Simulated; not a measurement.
# Calculated records

```
! title: Simulated STM of Ni(100)-(2x1)-Cl, hollow site
! method: plane-wave DFT, LDA, built-in PAW; Tersoff-Hamann images (and 1 further level or step)
! program: unnamed code
! settings of one run: cutoff 420 eV, 12×24×1 k-mesh, Fermi-Dirac occupations, smearing width 0.05 eV, collinear spin, surface Ni(100)-(2x1)-Cl, hollow site, biases (-0.3, -1, -2, 0.3, 1, 2) V, heights (3, 4.5) Å, starting moments 0.7 0.7 0.7 0.7 0.7 0.7 0.7 0.7 0 μB
! cost: 4 runs, 10 min in all on 4 threads of Arm Neoverse V2, shared host (the runs of this entry)
! notes: The run is spin-polarised, with a total moment of 4.88 μB a cell (absolute 5.39). The program’s warnings: xc potential rough in thin density. The in-plane cell was held at the value typed in, not relaxed.
! work function: 4.69 eV
! filled states, sample bias -0.3 V, setpoint the mean density at 3 Å: corrugation 0.89 Å, highest over Cl
! filled states, sample bias -0.3 V, setpoint the mean density at 4.5 Å: corrugation 0.46 Å, highest over Cl
! filled states, sample bias -1 V, setpoint the mean density at 3 Å: corrugation 0.84 Å, highest over Cl
! filled states, sample bias -1 V, setpoint the mean density at 4.5 Å: corrugation 0.47 Å, highest over Cl
! filled states, sample bias -2 V, setpoint the mean density at 3 Å: corrugation 0.74 Å, highest over Cl
! filled states, sample bias -2 V, setpoint the mean density at 4.5 Å: corrugation 0.47 Å, highest over Cl
! empty states, sample bias +0.3 V, setpoint the mean density at 3 Å: corrugation 0.92 Å, highest over Cl
! empty states, sample bias +0.3 V, setpoint the mean density at 4.5 Å: corrugation 0.46 Å, highest over Cl
! empty states, sample bias +1 V, setpoint the mean density at 3 Å: corrugation 0.79 Å, highest over Cl
! empty states, sample bias +1 V, setpoint the mean density at 4.5 Å: corrugation 0.42 Å, highest over Cl
! empty states, sample bias +2 V, setpoint the mean density at 3 Å: corrugation 0.78 Å, highest over Cl
! empty states, sample bias +2 V, setpoint the mean density at 4.5 Å: corrugation 0.46 Å, highest over Cl
CELL_PARAMETERS angstrom
4.97803 0.00000 0.00000
0.00000 2.48902 0.00000
0.00000 0.00000 23.76805
ATOMIC_POSITIONS crystal
Ni 0.25000 0.50000 0.35762
Ni 0.75000 0.50000 0.35762
Ni 0.00000 0.00000 0.43167
Ni 0.50000 0.00000 0.43167
Ni 0.25000 0.50000 0.49967
Ni 0.75000 0.50000 0.50247
Ni 0.99579 0.00000 0.57103
Ni 0.50421 0.00000 0.57103
Cl 0.25000 0.50000 0.63313
```

[Logs are printed without paths, hosts, clocks, repeated set-up lines and the standing remarks that a program may print on its own settings, such as how far it seeks lower states.]

[Hosts, paths, dates, database ids (printed as entryN), source tags and the programs' standing remarks are cut or masked in the printed files.]
